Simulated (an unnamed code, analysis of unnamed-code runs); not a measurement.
**V_Bi in monolayer BiS2: energy, spin and levels**

We look for the structure, spin, formation energy and gap states of neutral V_Bi in monolayer BiS2. Model: a cell of 36 host atoms with 1 Bi taken out.

Main program and level: unnamed code; plane-wave PAW DFT, PBEsol; supercells relaxed in a periodic cell with vacuum, the primitive cell and the final single points with the Coulomb interaction cut along the normal.

Most raw output is cut from this account.

### Step 1. The structure

The cell holds 35 atoms: 11 Bi and 24 S. Cell: a = 15.205 Å, b = 12.099 Å, c = 33.000 Å, α = 90.0°, β = 90.0°, γ = 105.4°. It derives from BiS2 (BiS2 monolayer (from C2/m)), repeated 2×3×1. Vacuum lies along c. Nearest the centre at fractional (0.486, 0.329, 0.486): S26 at 2.57 Å, S22 at 2.77 Å, S28 at 2.77 Å, S5 at 2.85 Å, S11 at 2.85 Å, S3 at 3.37 Å, S9 at 3.37 Å, Bi19 at 3.86 Å.

Coordinates:

```xyz
35
Lattice="15.2024 -0.2882 0.0000 -2.9876 11.7246 0.0000 0.0000 0.0000 33.0000" Properties=species:S:1:pos:R:3
Bi    2.3651    2.6836   16.9530
S     1.3538    0.3450   18.0514
S     4.3203    1.1009   15.6222
S     0.8071    2.2866   14.9486
S     5.4418    1.3866   17.3778
Bi    5.4053    7.6203   16.0470
Bi    1.3692    6.5918   16.9530
S     0.3579    4.2532   18.0514
S     3.3244    5.0091   15.6222
S    -0.1887    6.1948   14.9486
S     4.4460    5.2948   17.3778
Bi    4.4095   11.5285   16.0470
Bi    0.3734   10.5000   16.9530
S    -0.6379    8.1614   18.0514
S     2.3286    8.9173   15.6222
S    -1.1846   10.1031   14.9486
S     3.4501    9.2031   17.3778
Bi   14.0024    3.5680   16.0470
Bi    9.9663    2.5395   16.9530
S     8.9550    0.2008   18.0514
S    11.9215    0.9567   15.6222
S     8.4083    2.1425   14.9486
S    13.0430    1.2425   17.3778
Bi   13.0065    7.4762   16.0470
Bi    8.9704    6.4477   16.9530
S     7.9591    4.1091   18.0514
S    10.9256    4.8649   15.6222
S     7.4125    6.0507   14.9486
S    12.0472    5.1507   17.3778
Bi   12.0107   11.3844   16.0470
Bi    7.9746   10.3559   16.9530
S     6.9633    8.0173   18.0514
S     9.9298    8.7732   15.6222
S     6.4166    9.9589   14.9486
S    11.0513    9.0589   17.3778
```

The cell's shortest repeat is 12.1 Å.

### Step 2. The perfect sheet

One layer is cut from the bulk crystal and relaxed, atoms and in-plane cell, with the Coulomb interaction cut along the normal so that the layer doesn't feel its images.

cell/input.yaml reads:

```yaml
crystal:
  lattice:
    - [8.189073, 0.0, 0.0]
    - [-0.998575, 3.918884, 0.0]
    - [0.0, 0.0, 26.889766]
  atoms:
    - { symbol: Bi, position: [1.0, 1.0, 0.4658301] }
    - { symbol: Bi, position: [0.3743073, 0.6871536, 0.5341699] }
    - { symbol: S, position: [0.1408434, 0.0704217, 0.5537336] }
    - { symbol: S, position: [0.5709513, 0.2854757, 0.4824819] }
    - { symbol: S, position: [0.2334639, 0.6167319, 0.4462664] }
    - { symbol: S, position: [0.8033559, 0.401678, 0.5175181] }
  periodic: [true, true, false]
basis:
  ecutwfc: 420
  xc_grid: 2
hamiltonian:
  xc: pbesol
kpoints:
  mp_grid: { grid: [9, 9, 1] }
scf:
  occupations: { method: fermi_dirac, width: 0.02 }
  max_iter: 60
relax:
  f_tol: 0.005
  max_steps: 60
  cell: {}
output:
  forces: true
checkpoint:
  write: "../cell.run"
  compress: false
  write_wavefunctions: false
  write_every: 100000
```

On the command line:

```
$ dft run input.yaml --threads 4 --pin off --max-ram 10362MiB --backend cpu --events-out ev --progress --plain --runs-dir out
```

Elapsed: 86 s, on 4 threads of Intel Xeon 6975P-C (Granite Rapids), shared host; peak memory 1.7 GiB; 5.5 min of CPU time.

The in-plane vectors went from 8.189 and 4.044 Å, as in the bulk, to 7.603 and 4.033 Å; the layer is 3.10 Å thick between its outer atoms.

### Step 3. Does the sheet stay flat and symmetric?

The defect-free supercell is relaxed from atoms displaced by 0.08 Å at random. A buckling or a charge-density wave of the sheet itself would otherwise be counted to the defect.

pristine.relax/input.yaml reads:

```yaml
crystal:
  lattice:
    - [15.2024095736, -0.2882211005, 0.0]
    - [-2.9875636694, 11.7246243129, 0.0]
    - [0.0, 0.0, 15.0]
  atoms:
    - { symbol: Bi, position: [0.4856269935, 0.3285423312, 0.4697983291] }
    - { symbol: Bi, position: [0.2015266399, 0.2338422133, 0.5302016709] }
    - { symbol: S, position: [0.0952921641, 0.0317640547, 0.6034241994] }
    - { symbol: S, position: [0.3041033319, 0.1013677773, 0.4414824873] }
[... 26 atom lines left out ...]
    - { symbol: Bi, position: [0.9856269935, 0.9952089978, 0.4697983291] }
    - { symbol: Bi, position: [0.7015266399, 0.90050888, 0.5302016709] }
    - { symbol: S, position: [0.5952921641, 0.6984307214, 0.6034241994] }
    - { symbol: S, position: [0.8041033319, 0.768034444, 0.4414824873] }
    - { symbol: S, position: [0.5918614693, 0.8639538231, 0.3965758006] }
    - { symbol: S, position: [0.8830503015, 0.7943501005, 0.5585175127] }
basis:
  ecutwfc: 420
  xc_grid: 2
hamiltonian:
  xc: pbesol
kpoints:
  mp_grid: { grid: [2, 1, 1] }
scf:
  occupations: { method: fermi_dirac, width: 0.01 }
  max_iter: 60
output:
  forces: true
relax:
  f_tol: 0.015
  max_steps: 100
  random_displacement: { amplitude: 0.08, seed: 9161 }
```

It took 40 s on 4 threads; peak memory 5.2 GiB; 2.5 min of CPU time.

At a 2×1×1 Γ-centred mesh the symmetric supercell lies within 5 meV an atom of the primitive cell's dense mesh.

It ends 0.004 eV below the symmetric cell, so the symmetric sheet is kept as the host.

### Step 4. Band edges against the vacuum level

With the interaction cut along the normal, the potential far from the sheet is the zero of energy, so band edges and defect states of different cells share one scale, as long as a cell has no dipole along the normal.

host/input.yaml reads:

```yaml
crystal:
  lattice:
    - [7.6012047868, -0.1441105503, 0.0]
    - [-0.9958545565, 3.9082081043, 0.0]
    - [0.0, 0.0, 33.0]
  atoms:
    - { symbol: Bi, position: [0.9712539869, 0.9856269935, 0.4862719678] }
    - { symbol: Bi, position: [0.4030532797, 0.7015266399, 0.5137280322] }
    - { symbol: S, position: [0.1905843282, 0.0952921641, 0.5470109997] }
    - { symbol: S, position: [0.6082066637, 0.3041033319, 0.4734011306] }
    - { symbol: S, position: [0.1837229385, 0.5918614693, 0.4529890003] }
    - { symbol: S, position: [0.766100603, 0.3830503015, 0.5265988694] }
  periodic: [true, true, false]
basis:
  ecutwfc: 420
  xc_grid: 2
hamiltonian:
  xc: pbesol
kpoints:
  mp_grid: { grid: [4, 3, 1] }
  band_path: { path: [VBM, CBM], npoints: 1 }
scf:
  occupations: { method: fixed }
  max_iter: 60
output:
  forces: true
  eigenvalues: true
  write_potential: true
  volumetric_format: npy
```

Wall time 14 s (4 threads); peak memory 1.4 GiB.

The band edges were searched for over the zone, on the density of this mesh. The valence top lies 5.70 eV and the conduction bottom 4.34 eV below the vacuum level: a gap of 1.36 eV.

### Step 5. Relaxing the neutral defect

Atoms start from random displacements, so no symmetry is imposed. The relaxation runs in a plain periodic cell, 17 Å high against 33 Å with the cut-off, with 14 Å between the perfect sheet and its image; that is cheaper, but a defect with a dipole feels the field of its images there. Several total moments are run in turn (0 without spin polarisation, the others held), because an open shell can settle in more than one spin state.

q0_M3.relax_smeared/input.yaml reads:

```yaml
crystal:
  lattice:
    - [15.20240957, -0.2882211, 0.0]
    - [-2.98756367, 11.72462431, 0.0]
    - [0.0, 0.0, 17.0]
  atoms:
    - { symbol: Bi, position: [0.20152664, 0.23384221, 0.52664853] }
    - { symbol: S, position: [0.09529216, 0.03176405, 0.59125665] }
    - { symbol: S, position: [0.30410333, 0.10136778, 0.4483669] }
    - { symbol: S, position: [0.09186147, 0.19728716, 0.40874335] }
    - { symbol: S, position: [0.3830503, 0.12768343, 0.5516331] }
    - { symbol: Bi, position: [0.48562699, 0.66187566, 0.47335147] }
    - { symbol: Bi, position: [0.20152664, 0.56717555, 0.52664853] }
    - { symbol: S, position: [0.09529216, 0.36509739, 0.59125665] }
[... 23 atom lines left out ...]
    - { symbol: S, position: [0.59529216, 0.69843072, 0.59125665] }
    - { symbol: S, position: [0.80410333, 0.76803444, 0.4483669] }
    - { symbol: S, position: [0.59186147, 0.86395382, 0.40874335] }
    - { symbol: S, position: [0.8830503, 0.7943501, 0.5516331] }
basis:
  ecutwfc: 420
  xc_grid: 2
hamiltonian:
  xc: pbesol
kpoints:
  mp_grid: { grid: [2, 1, 1] }
magnetization:
  spin_polarized: true
  initial_magnetization: 3
  spin_locking: { lock_magnetization: hard }
scf:
  occupations: { method: fermi_dirac, width: 0.01 }
  max_iter: 60
output:
  forces: true
relax:
  f_tol: 0.03
  max_steps: 80
  random_displacement: { amplitude: 0.03, seed: 9112 }
```

The job ended after 12 min (4 threads; peak memory 8.8 GiB).

In the next tables energies count from the displaced start, and moves from the positions in the input.

Relaxation path (22 of 26):

| step | energy less that of the first step (eV) | largest force component (eV/Å) |
| --- | --- | --- |
| 1 | 0.0000 | 1.1019 |
| 2 | -0.4011 | 0.5117 |
| 3 | -0.4693 | 0.3493 |
| 5 | -0.6291 | 0.2804 |
| 6 | -0.7007 | 0.1358 |
| 7 | -0.7600 | 0.1229 |
| 8 | -0.7927 | 0.1231 |
| 9 | -0.8160 | 0.1141 |
| 11 | -0.8375 | 0.0625 |
| 12 | -0.8293 | 0.3622 |
| 13 | -0.8526 | 0.0566 |
| 14 | -0.8581 | 0.0920 |
| 15 | -0.8620 | 0.0817 |
| 16 | -0.8668 | 0.0322 |
| 18 | -0.8698 | 0.0484 |
| 19 | -0.8731 | 0.0979 |
| 20 | -0.8787 | 0.1159 |
| 21 | -0.8905 | 0.1200 |
| 22 | -0.9183 | 0.1741 |
| 24 | -0.9372 | 0.1522 |
| 25 | -0.8796 | 0.5172 |
| 26 | -0.9424 | 0.0273 |

Relaxation steps 12, 25 were tried and not accepted.

The atoms that moved most (Å, from the sites as typed, ahead of the random displacement, the mean shift of all atoms taken out):

| atom | dx | dy | dz | length |
| --- | --- | --- | --- | --- |
| S22 | 1.057 | -0.394 | 0.265 | 1.159 |
| S5 | 0.069 | 0.768 | -0.215 | 0.800 |
| Bi19 | -0.100 | -0.012 | 0.634 | 0.642 |
| S26 | -0.320 | -0.360 | -0.122 | 0.497 |
| Bi25 | -0.314 | -0.317 | 0.195 | 0.487 |
| S21 | 0.133 | -0.439 | 0.026 | 0.460 |
| S3 | 0.251 | 0.343 | -0.076 | 0.431 |
| S27 | -0.076 | -0.128 | 0.386 | 0.414 |

The relaxed structure:

```xyz
35
Lattice="15.2024 -0.2882 0.0000 -2.9876 11.7246 0.0000 0.0000 0.0000 17.0000" Properties=species:S:1:pos:R:3
Bi    2.2344    2.7789    8.8247
S     1.4391    0.3677    9.9254
S     4.5747    1.4430    7.5442
S     0.6306    2.3377    6.8547
S     5.5149    2.1541    9.1603
Bi    5.4088    7.4579    8.0539
Bi    1.4299    6.6477    8.6502
S     0.3532    4.3919    9.8960
S     3.3513    4.9514    7.3891
S    -0.3296    6.2685    6.7616
S     4.2367    5.1730    9.2410
Bi    4.7198   11.6118    8.0641
Bi    0.4222   10.5374    8.7121
S    -0.4936    8.2794    9.8510
S     2.3931    9.0210    7.3719
S    -1.2816   10.1965    6.7659
S     3.2580    9.3716    9.2422
Bi   13.9001    3.6535    7.9546
Bi    9.8697    2.5273    9.5844
S     8.9126    0.0394   10.3060
S    12.0581    0.5171    7.6454
S     9.4693    1.7482    7.2115
S    12.8174    1.3942    9.3405
Bi   12.9809    7.5117    7.9810
Bi    8.6602    6.1300    9.1458
S     7.6427    3.7488    9.9274
S    10.8528    4.7366    8.0056
S     7.3841    6.1695    6.9909
S    12.1880    5.3385    9.5055
Bi   12.0182   11.3476    7.9687
Bi    7.9783   10.1208    9.2294
S     6.7398    7.8951   10.2141
S     9.8723    8.5452    7.9447
S     6.4729    9.8841    7.1204
S    11.1533    9.1633    9.4837
```

Neighbours of the ideal centre at the end:

| atom | distance (Å) |
| --- | --- |
| S5 | 2.110 |
| S26 | 2.254 |
| S28 | 2.850 |
| S11 | 2.871 |
| S3 | 2.956 |
| S9 | 3.357 |
| Bi25 | 3.487 |
| S22 | 3.737 |

All neutral relaxations:

| moment (μB) | filling | outcome | structures computed | largest displacement from the input (Å) | added thickness (Å) | time |
| --- | --- | --- | --- | --- | --- | --- |
| 1 | fixed | timeout | 18 | - | - | 9.1 min |
| 3 | smeared | converged | 26 | 1.16 | 0.44 | 12 min |

With the common shift of the atoms taken out, the largest displacement is 1.16 Å, and the sheet with its defect is 0.44 Å thicker than the perfect one.

### Step 6. Energies and states on the vacuum scale

Single points with the cut-off give energies without the images along the normal, and levels against the vacuum; the images in the plane remain.

The cell differs from the one that the last finished run ended in (c 17.000 → 33.000 Å).

q0_M3.point.pbesol/input.yaml reads:

```yaml
crystal:
  lattice:
    - [15.20240957, -0.2882211, 0.0]
    - [-2.98756367, 11.72462431, 0.0]
    - [0.0, 0.0, 33.0]
  atoms:
    - { symbol: Bi, position: [0.19449114, 0.24179505, 0.50984034] }
    - { symbol: S, position: [0.10131586, 0.03385398, 0.54319304] }
    - { symbol: S, position: [0.32668436, 0.13110584, 0.47103618] }
[... 1 atom line left out ...]
    - { symbol: S, position: [0.4008028, 0.19357316, 0.52000904] }
[... 3 atom lines left out ...]
    - { symbol: S, position: [0.30491018, 0.42980602, 0.46633606] }
[... 1 atom line left out ...]
    - { symbol: S, position: [0.36716625, 0.45023192, 0.52245496] }
[... 14 atom lines left out ...]
    - { symbol: S, position: [0.56830762, 0.33370786, 0.54325337] }
[... 1 atom line left out ...]
    - { symbol: S, position: [0.59198987, 0.54075233, 0.45426905] }
[... 6 atom lines left out ...]
    - { symbol: S, position: [0.89154875, 0.80345929, 0.52981047] }
  periodic: [true, true, false]
basis:
  ecutwfc: 420
  xc_grid: 2
hamiltonian:
  xc: pbesol
kpoints:
  mp_grid: { grid: [2, 1, 1] }
magnetization:
  spin_polarized: true
  initial_magnetization: 3
  spin_locking: { lock_magnetization: hard }
scf:
  occupations: { method: fermi_dirac, width: 0.01 }
  max_iter: 60
output:
  forces: true
  eigenvalues: true
  eigenstates: { localisation: true }
  populations: true
  band_densities: [{ bands: [v1, v1] }, { bands: [c1, c1] }]
  write_density: true
  write_potential: true
  volumetric_format: npy
checkpoint:
  write: "../q0_M3.point.pbesol.run"
  compress: false
  write_wavefunctions: false
  write_every: 100000
```

The job ended after 2.2 min (4 threads; peak memory 8.2 GiB).

With the cut-off the largest force on the relaxed structure is 0.031 eV/Å, so the structure stays at rest.

From eigenstates.tsv, first k-point; energies on the run's zero. The participation number counts the atoms that a state is spread over, of 35; bands count from 0.

| spin | band | energy (eV) | occupation | participation | largest share on | share |
| --- | --- | --- | --- | --- | --- | --- |
| down | 147 | -6.123 | 1.00 | 11.3 | S17 | 0.18 |
| down | 148 | -6.073 | 1.00 | 16.9 | S28 | 0.12 |
| down | 149 | -6.036 | 1.00 | 6.2 | S28 | 0.36 |
| down | 150 | -5.962 | 1.00 | 13.6 | S27 | 0.17 |
| down | 151 | -5.923 | 1.00 | 11.5 | S11 | 0.20 |
| down | 152 | -5.872 | 1.00 | 15.0 | S35 | 0.14 |
| down | 153 | -5.252 | 0.00 | 7.9 | S5 | 0.25 |
| down | 154 | -5.028 | 0.00 | 9.4 | S21 | 0.21 |
| down | 155 | -4.939 | 0.00 | 7.5 | S5 | 0.28 |
| down | 156 | -4.050 | 0.00 | 27.8 | Bi7 | 0.06 |
| down | 157 | -3.954 | 0.00 | 23.4 | Bi31 | 0.08 |
| up | 150 | -6.030 | 1.00 | 12.5 | S27 | 0.15 |
| up | 151 | -6.011 | 1.00 | 16.8 | S21 | 0.13 |
| up | 152 | -5.973 | 1.00 | 17.1 | S21 | 0.11 |
| up | 153 | -5.671 | 1.00 | 8.7 | S5 | 0.21 |
| up | 154 | -5.489 | 1.00 | 8.7 | S5 | 0.22 |
| up | 155 | -5.356 | 1.00 | 9.2 | S21 | 0.21 |
| up | 156 | -4.089 | 0.00 | 27.9 | Bi7 | 0.06 |
| up | 157 | -3.986 | 0.00 | 23.5 | Bi31 | 0.08 |
| up | 158 | -3.511 | 0.00 | 23.7 | Bi24 | 0.08 |
| up | 159 | -3.484 | 0.00 | 15.0 | Bi30 | 0.15 |
| up | 160 | -3.387 | 0.00 | 27.4 | Bi1 | 0.08 |

Under PBEsol at the first k-point of a 2×1×1 Γ-centred mesh, the highest filled state is spin up, spread over 9 of 35 atoms, and the lowest empty one, 0.10 eV above it, is spin down, spread over 8 of 35 atoms.

Valence electrons by atom (Löwdin), nearest atoms first, with the excess over far atoms of the same element, which can also hold differences between inequivalent host sites (the log counts sites from 0):

| atom | distance from the centre (Å) | electrons | excess |
| --- | --- | --- | --- |
| S5 | 2.11 | 6.005 | -0.306 |
| S26 | 2.25 | 6.370 | 0.060 |
| S28 | 2.85 | 6.410 | 0.100 |
| S11 | 2.87 | 6.164 | -0.146 |
| S3 | 2.96 | 6.110 | -0.200 |
| S9 | 3.36 | 6.149 | -0.161 |
| Bi25 | 3.49 | 14.216 | 0.025 |
| S22 | 3.74 | 6.321 | 0.011 |

The largest moments in the atoms' spheres: S5 0.33, S22 0.25, S26 0.23, S3 0.18, S21 0.17, S11 0.12 μB.

[end of part 1 of 2]

[Logs are printed without paths, hosts, clocks, repeated set-up lines and the standing remarks that a program may print on its own settings, such as how far it seeks lower states.]

[Hosts, paths, dates, database ids (printed as entryN), source tags and the programs' standing remarks are cut or masked in the printed files.]

[Maps of the electrostatic potential energy from the unnamed code leave out the sawtooth potential of an applied field or a dipole correction, so their vacuum need not be flat.]
